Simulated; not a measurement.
# A CaO/NaF heterostructure: alignment and tunnelling, part 2 of 5

Wanted: offsets, T(E) and decay with thickness for CaO/NaF. The lead is CaO rock salt(001) and the layer set into it NaF rock salt(001), on a common net of side 3.323 Å (-2.7 % and +0.0 % against typed lattice constants near PBE's). Layer spacings come from each crystal relaxed along the normal on that net, and the joins take the mean spacing. The first steps treat the bulk crystals alone.

PBE DFT, plane waves, PAW files (the session's first sound run).

So far. Step 3 (The bulk crystal and its band edges, strain -0.0001 …): The searched edges give 6.09 eV, as on the mesh.

## 5. The bulk crystal and its band edges, strain -0.027, crystal CaO rock salt(001)

The band edges of the next crystal.

Contents of input.yaml:

```yaml
crystal:
  lattice:
    - [3.323, 0.0, 0.0]
    - [0.0, 3.323, 0.0]
    - [0.0, 0.0, 4.9118032552]
  atoms:
    - { symbol: O, position: [0.0, 0.0, 0.0] }
    - { symbol: Ca, position: [0.5, 0.5, 0.0] }
    - { symbol: O, position: [0.5, 0.5, 0.5] }
    - { symbol: Ca, position: [0.0, 0.0, 0.5] }
kpoints:
  mp_grid: { grid: [8, 8, 6] }
  band_path: { path: [VBM, CBM], npoints: 24 }
scf:
  occupations: { method: fixed }
  max_iter: 120
hamiltonian:
  xc: pbe
output:
  eigenvalues: true
checkpoint:
  write: CaO.run
  compress: false
  write_wavefunctions: false
```

Started as:

```console
$ dft run input.yaml --threads 4 --pin off --max-ram 10240MiB --backend cpu --events-out ev --progress --plain --runs-dir out
```

Numbers of over 12 decimals in the logs are rounded to 6 here.

Log:

```text
[...]
Crystal: 4 atoms, lattice volume = 54.238 Å³
Basis set: ecut = 420 eV, 1073 PW (Γ)
Bands: 20, of which v1, the nominal top of the filled ones, is band 16 counted from 1 (15 counted from 0)
Symmetry: 32 space group operations
[...]
k-points: 60 of 384
[...]
SCF iter   1: F=—  HF=-4775.379540 eV  |F-HF|=—  |Δ(HF+E_count)|=         —  Δρ=7.26e-4  dr2=1.32e-4  ethr=1.77e-3  ⟨swp⟩=4.0  Hψ=5474  notcnv=0  defer=80
[...]
SCF iter   8: F=-4775.379509 eV  HF=-4775.379509 eV  |F-HF|=1.32e-8  |Δ(HF+E_count)|=   2.24e-8  Δρ=4.97e-6  dr2=1.50e-8  ethr=3.13e-10  ⟨swp⟩=4.7  Hψ=3996  notcnv=0
SCF 1 converged in 8 iterations: F = -4775.379509 eV  dr2 = 1.50e-8
[...]
SCF converged after 8 iterations
Free energy (F): -4775.379509 eV
[...]
Internal energy: -4775.379509 eV  (E = F + TS)
E sigma→0 (E₀):  -4775.379509 eV
Fermi energy:    7.991751 eV
[...]
--- Band table (eV; the first three rows and the last of 60) ---
  k-point 0: bands = [... 12 lower, 7.6644, 7.8840, 7.9918, 7.9918, 11.6991, 12.8007, 14.0550, 14.3668]
  k-point 1: bands = [... 12 lower, 7.6677, 7.6677, 7.9448, 7.9448, 11.8166, 13.2843, 13.8313, 14.6079]
  k-point 2: bands = [... 12 lower, 7.6878, 7.6878, 7.8405, 7.8405, 12.1571, 13.2935, 14.1849, 15.2503]
  k-point 59: bands = [... 12 lower, 6.9933, 6.9933, 6.9933, 6.9933, 14.1446, 14.1446, 14.1446, 14.1446]
```

Wall time 1.9 s (4 threads of Intel Xeon 6975P-C (Granite Rapids), shared host); peak memory 0.4 GiB.

This step gave:

```yaml
free_energy: -4775.3795 eV
gap_on_the_k_mesh: 3.577 eV
gap_on_path: 3.577 eV, by band count; negative where bands overlap
edge_places_on_path: 0, 1.337 1/A along the path
```

Electronic bands along the path, in eV, zero at the Fermi level (highest filled level under fixed occupations); v1 is the highest filled band, c1 the lowest empty one:

| point | v4 | v3 | v2 | v1 | c1 | c2 | c3 | c4 |
| --- | --- | --- | --- | --- | --- | --- | --- | --- |
| VBM | -0.33 | -0.11 | 0.00 | 0.00 | 3.71 | 4.81 | 6.06 | 6.38 |
| halfway | -1.25 | -1.02 | -0.43 | -0.33 | 4.72 | 6.42 | 6.53 | 6.56 |
| CBM | -0.49 | -0.49 | -0.39 | -0.39 | 3.58 | 3.58 | 8.15 | 8.15 |

The electronic bands as a text plot (rows in eV, shown from -1.8 to 6.2 only; labels by their first letter):

```
    6.1 |+++++++++++++       +++++++  ++
    5.7 |             +++++++  ++       +++
    5.4 |           ++++  +++++            ++
    5.1 |   ++++++++      +++  ++            ++
    4.7 |+++          ++++       +++++         +++
    4.4 |           ++                +++++++     ++++
    4.1 |      +++++                         +++++    +++
    3.7 |++++++                                   +++++++++++++++
    3.4 |
    3.1 |
    2.7 |
    2.4 |
    2.0 |
    1.7 |
    1.4 |
    1.0 |
    0.7 |
    0.4 |
    0.0 |*************
   -0.3 |********************************************************
   -0.6 |      **************           *************************
   -1.0 |             ****   ***********************
   -1.3 |           *********************************************
   -1.6 |***********           ***********************
         V                                                      C
```

The searched edges give 3.58 eV, as on the mesh.

## 6. Transmission through the layer, stack CaO 8 / NaF 2, barrier thickness 4.75 Å

This step: PBE DFT, plane waves, PAW files; ballistic transmission by layer matching, the first crystal as both leads.

System of this step: CaO (8) / NaF (2). The cell holds 20 atoms: 8 O, 8 Ca, 2 F and 2 Na. Cell: a = 3.323 Å, b = 3.323 Å, c = 24.348 Å, α = 90.0°, β = 90.0°, γ = 90.0°. Regions: 0: CaO, 16 atoms (8 O and 8 Ca); 1: NaF, 4 atoms (2 F and 2 Na). The structure's axis is c.

The layer is set into the first crystal, whose middle serves as both leads. T(E) is solved over a window about the lead's gap, at the wavevectors (0, 0) and (0.5, 0.5).

Contents of input.yaml:

```yaml
crystal:
  lattice:
    - [3.323, 0.0, 0.0]
    - [0.0, 3.323, 0.0]
    - [0.0, 0.0, 24.3476108534]
  atoms:
    - { symbol: O, position: [0.0, 0.0, 0.0] }
    - { symbol: Ca, position: [0.5, 0.5, 0.0] }
    - { symbol: O, position: [0.5, 0.5, 0.1008682799] }
    - { symbol: Ca, position: [0.0, 0.0, 0.1008682799] }
    - { symbol: O, position: [0.0, 0.0, 0.2017365599] }
    - { symbol: Ca, position: [0.5, 0.5, 0.2017365599] }
    - { symbol: O, position: [0.5, 0.5, 0.3026048398] }
    - { symbol: Ca, position: [0.0, 0.0, 0.3026048398] }
    - { symbol: O, position: [0.0, 0.0, 0.4034731198] }
    - { symbol: Ca, position: [0.5, 0.5, 0.4034731198] }
    - { symbol: O, position: [0.5, 0.5, 0.5043413997] }
    - { symbol: Ca, position: [0.0, 0.0, 0.5043413997] }
    - { symbol: O, position: [0.0, 0.0, 0.6052096797] }
    - { symbol: Ca, position: [0.5, 0.5, 0.6052096797] }
    - { symbol: O, position: [0.5, 0.5, 0.7060779596] }
    - { symbol: Ca, position: [0.0, 0.0, 0.7060779596] }
    - { symbol: F, position: [0.0, 0.0, 0.8047755397] }
    - { symbol: Na, position: [0.5, 0.5, 0.8047755397] }
    - { symbol: F, position: [0.5, 0.5, 0.9013024199] }
    - { symbol: Na, position: [0.0, 0.0, 0.9013024199] }
kpoints:
  mp_grid: { grid: [8, 8, 1] }
scf:
  occupations: { method: fixed }
  max_iter: 120
hamiltonian:
  xc: pbe
output:
  eigenvalues: true
  transmission:
    leads: [[6, 8]]
    kpoints: [[0.0, 0.0], [0.5, 0.5]]
    e_range: [-1.5, 5.6]
    de: 0.09
  write_potential: true
  write_density: true
  volumetric_format: npy
```

Log:

```text
[...]
Crystal: 20 atoms, lattice volume = 268.854 Å³
Basis set: ecut = 420 eV, 5313 PW (Γ)
Bands: 100, of which v1, the nominal top of the filled ones, is band 80 counted from 1 (79 counted from 0)
Symmetry: 16 space group operations
[...]
k-points: 15 of 64
[...]
SCF iter   1: F=—  HF=-23696.219113 eV  |F-HF|=—  |Δ(HF+E_count)|=         —  Δρ=9.10e-4  dr2=1.57e-2  ethr=1.77e-3  ⟨swp⟩=5.3  Hψ=5540  notcnv=0  defer=256
[...]
SCF iter   9: F=-23696.216317 eV  HF=-23696.216317 eV  |F-HF|=6.91e-11  |Δ(HF+E_count)|=   2.52e-8  Δρ=1.53e-6  dr2=5.45e-9  ethr=6.25e-11  ⟨swp⟩=2.0  Hψ=2610  notcnv=0
the search or the solves at the SCF's close seem to have found levels that the self-consistency loop had missed (the run counts 1). By its estimate they hold under 1e-12 electrons; where the run keeps them, the occupations were computed again with them
SCF 1 converged in 9 iterations: F = -23696.216317 eV  dr2 = 5.45e-9
[...]
transmission: 12 of 80 steps passed
transmission: 20 of 80 steps passed
[...]
transmission: 80 of 80 steps passed
SCF converged after 9 iterations
Free energy (F): -23696.216317 eV
[...]
Internal energy: -23696.216317 eV  (E = F + TS)
E sigma→0 (E₀):  -23696.216317 eV
Fermi energy:    7.232070 eV
[...]
--- Band table (eV; the first three rows and the last of 15) ---
  k-point 0: bands = [... 76 lower, 7.2120, 7.2120, 7.2321, 7.2321, 10.8686, 10.9871, 11.1406, 11.3828, ... 16 higher]
  k-point 1: bands = [... 76 lower, 6.9622, 6.9702, 7.0205, 7.0356, 11.1844, 11.4450, 11.5866, 11.8089, ... 16 higher]
  k-point 2: bands = [... 76 lower, 6.5678, 6.6032, 6.6095, 6.7424, 11.9773, 12.5541, 12.6677, 12.8422, ... 16 higher]
  k-point 14: bands = [... 76 lower, 6.7088, 6.7088, 6.8024, 6.8024, 10.9519, 10.9519, 11.3715, 11.3715, ... 16 higher]
--- Transmission ---
  basis      : 97 plane waves across, 40 finite elements along
  points     : 2, as listed
  energies   : 79 from -1.500000 to 5.520000 eV about the Fermi level, 0.090000 eV apart; the leads are filled to 1.818273 eV, and channels, transmission and decay are at 1.830000 eV
  crystal 0  : O1Ca1, at the sites [6, 8], period 2.4559 Å, over 19.65 Å; its Hamiltonian steps by up to 1.0 meV
    offset         : up to 0.0000 Å between an atom of the period and one for which it stands
    channels       : 0.000000e0 a spin
    conductance    : none, the energies end too early or step too widely for 300 K: set another output.transmission.e_range or a lower de, or, where they end at an eighth of basis.ecutwfc, a higher one
    slowest decay  : 0.2983 /Å at (0.0000, 0.0000)
  junction   : crystal 0 to crystal 0, 8.82 to 30.71 Å
    transmission   : 0.000000e0 a spin
[...]
```

Run time: 11 s. Hardware: 4 threads; peak memory 1 GiB; 41 s of CPU time.

This step gave:

* free energy: -23696.2163 eV
* Fermi energy: 7.232 eV
* gap on the k-mesh: 3.637 eV
* potential step in the lower lead: 1 meV
* slowest decay in the lead, at its filling level: 0.2983 Å⁻¹

One spin. Table of transmission, mean over the listed wavevectors by energy, zero at the highest filled level on the SCF mesh:

| energy (eV) | transmission, mean over the listed wavevectors |
| --- | --- |
| -1.50 | 0.00521 |
| -1.32 | 0.0167 |
| -1.14 | 0.0214 |
| -0.96 | 0.0232 |
| -0.78 | 0.0224 |
| -0.51 | 0.0173 |
| -0.33 | 0.00935 |
| -0.15 | 0.00169 |
| 0.03 | 0 |
| 0.21 | 0 |
| 0.39 | 0 |
| 0.57 | 0 |
| 0.75 | 0 |
| 0.93 | 0 |
| 1.20 | 0 |
| 1.38 | 0 |
| 1.56 | 0 |
| 1.74 | 0 |
| 1.92 | 0 |
| 2.10 | 0 |
| 2.28 | 0 |
| 2.46 | 0 |
| 2.64 | 0 |
| 2.82 | 0 |
| 3.09 | 0 |
| 3.27 | 0 |
| 3.45 | 0 |
| 3.63 | 3.3e-5 |
| 3.81 | 1.3e-4 |
| 3.99 | 2.2e-4 |
| 4.17 | 3.0e-4 |
| 4.35 | 3.6e-4 |
| 4.53 | 4.1e-4 |
| 4.80 | 4.6e-4 |
| 4.98 | 0.496 |
| 5.07 | 0.500 |
| 5.16 | 0.496 |
| 5.34 | 0.483 |
| 5.52 | 0.472 |

Lower lead, k parallel (0, 0); values up to 1.5 1/Å, a degenerate pair printed once or twice; energies at which all values exceed this have no row. The Im kz of the slowest decaying states by energy, zero at the highest filled level on the SCF mesh:

| energy (eV) | decay 1 (Å⁻¹) | decay 2 (Å⁻¹) | decay 3 (Å⁻¹) | decay 4 (Å⁻¹) |
| --- | --- | --- | --- | --- |
| -1.500 | 0.958 | 1.30 | - | - |
| -0.960 | 0.363 | 0.818 | 1.24 | - |
| -0.510 | 0.447 | 0.594 | 1.18 | - |
| 0.030 | 0.112 | 0.173 | 0.507 | 0.820 |
| 0.480 | 0.210 | 0.504 | 0.542 | 0.939 |
| 1.020 | 0.264 | 0.571 | 0.605 | 0.959 |
| 1.470 | 0.288 | 0.588 | 0.639 | 0.881 |
| 2.010 | 0.301 | 0.603 | 0.652 | 0.774 |
| 2.460 | 0.301 | 0.611 | 0.649 | 0.669 |
| 3.000 | 0.290 | 0.509 | 0.617 | 0.632 |
| 3.540 | 0.248 | 0.264 | 0.604 | 0.618 |
| 3.990 | 0.226 | 0.571 | 0.616 | 0.986 |
| 4.530 | 0.142 | 0.519 | 0.610 | 0.895 |
| 4.980 | 0.464 | 0.601 | 0.812 | 1.09 |
| 5.520 | 0.374 | 0.588 | 0.705 | 1.08 |

Lower lead, k parallel (0, 0). The Re kz of states that move upwards by energy, zero at the highest filled level on the SCF mesh:

| energy (eV) | channel 1 (Å⁻¹) | channel 2 (Å⁻¹) | channel 3 (Å⁻¹) |
| --- | --- | --- | --- |
| -1.50 | -0.515 | 1.24 | - |
| -1.23 | -0.417 | - | - |
| -1.05 | -0.362 | - | - |
| -0.78 | -0.285 | - | - |
| -0.51 | -0.207 | - | - |
| -0.33 | -1.07 | -1.07 | -0.147 |
| -0.06 | -0.231 | -0.231 | - |
| 0.03 | - | - | - |
| 0.21 | - | - | - |
| 0.48 | - | - | - |
| 0.66 | - | - | - |
| 0.93 | - | - | - |
| 1.20 | - | - | - |
| 1.38 | - | - | - |
| 1.65 | - | - | - |
| 1.92 | - | - | - |
| 2.10 | - | - | - |
| 2.37 | - | - | - |
| 2.64 | - | - | - |
| 2.82 | - | - | - |
| 3.09 | - | - | - |
| 3.36 | - | - | - |
| 3.54 | - | - | - |
| 3.81 | -1.08 | - | - |
| 4.08 | -0.893 | - | - |
| 4.35 | -0.768 | - | - |
| 4.53 | -0.696 | - | - |
| 4.80 | -0.598 | - | - |
| 5.07 | -0.504 | 0.152 | - |
| 5.25 | -0.443 | 0.203 | - |
| 5.52 | -0.346 | 0.270 | - |

Lower lead, k parallel (0.5, 0.5); values up to 1.5 1/Å, a degenerate pair printed once or twice; energies at which all values exceed this have no row. Table of Im kz of the slowest decaying states by energy, zero at the highest filled level on the SCF mesh:

| energy (eV) | decay 1 (Å⁻¹) | decay 2 (Å⁻¹) | decay 3 (Å⁻¹) |
| --- | --- | --- | --- |
| -1.50 | 0.221 | 0.700 | - |
| -1.32 | 0.104 | 0.575 | - |
| -1.14 | 0.855 | - | - |
| -0.96 | 0.937 | - | - |
| -0.78 | 0.991 | - | - |
| -0.51 | 1.05 | - | - |
| -0.33 | 0.142 | 0.171 | 1.07 |
| -0.15 | 0.238 | 0.255 | 1.10 |
| 0.03 | 0.283 | 0.313 | 1.12 |
| 0.21 | 0.318 | 0.350 | 1.13 |
| 0.39 | 0.345 | 0.375 | 1.15 |
| 0.57 | 0.368 | 0.392 | 1.16 |
| 0.75 | 0.387 | 0.402 | 1.17 |
| 0.93 | 0.403 | 0.408 | 1.18 |
| 1.20 | 0.409 | 0.423 | 1.19 |
| 1.38 | 0.406 | 0.434 | 1.20 |
| 1.56 | 0.401 | 0.444 | 1.20 |
| 1.74 | 0.392 | 0.452 | 1.21 |
| 1.92 | 0.381 | 0.459 | 1.21 |
| 2.10 | 0.367 | 0.465 | 1.22 |
| 2.28 | 0.351 | 0.470 | 1.22 |
| 2.46 | 0.331 | 0.474 | 1.22 |
| 2.64 | 0.308 | 0.477 | 1.22 |
| 2.82 | 0.281 | 0.480 | 1.23 |
| 3.09 | 0.230 | 0.482 | 1.23 |
| 3.27 | 0.185 | 0.483 | 1.23 |
| 3.45 | 0.119 | 0.483 | 1.23 |
| 3.63 | 0.483 | 1.23 | - |
| 3.81 | 0.482 | 1.22 | - |
| 3.99 | 0.480 | 1.22 | - |
| 4.17 | 0.478 | 1.22 | - |
| 4.35 | 0.475 | 1.22 | - |
| 4.53 | 0.471 | 1.22 | - |
| 4.80 | 0.465 | 1.21 | 1.49 |
| 4.98 | 0.459 | 1.21 | 1.47 |
| 5.16 | 0.454 | 1.21 | 1.44 |
| 5.34 | 0.447 | 1.21 | 1.42 |
| 5.52 | 0.440 | 1.20 | 1.39 |

At the listed wavevectors the lead's channels close after -0.06 eV and open again at +3.63 eV (grid energies). At +3.83 eV, 0.2 eV over the upper of these grid energies, the mean transmission is 1.4e-4, and at -0.26 eV it is 0.0065. In the worse lead the potential repeats within 1 meV, which the program lets pass.

[end of part 2 of 5]

[Logs are printed without paths, hosts, clocks, repeated set-up lines and the standing remarks that a program may print on its own settings, such as how far it seeks lower states.]

[Hosts, paths, dates, database ids (printed as entryN), source tags and the programs' standing remarks are cut or masked in the printed files.]
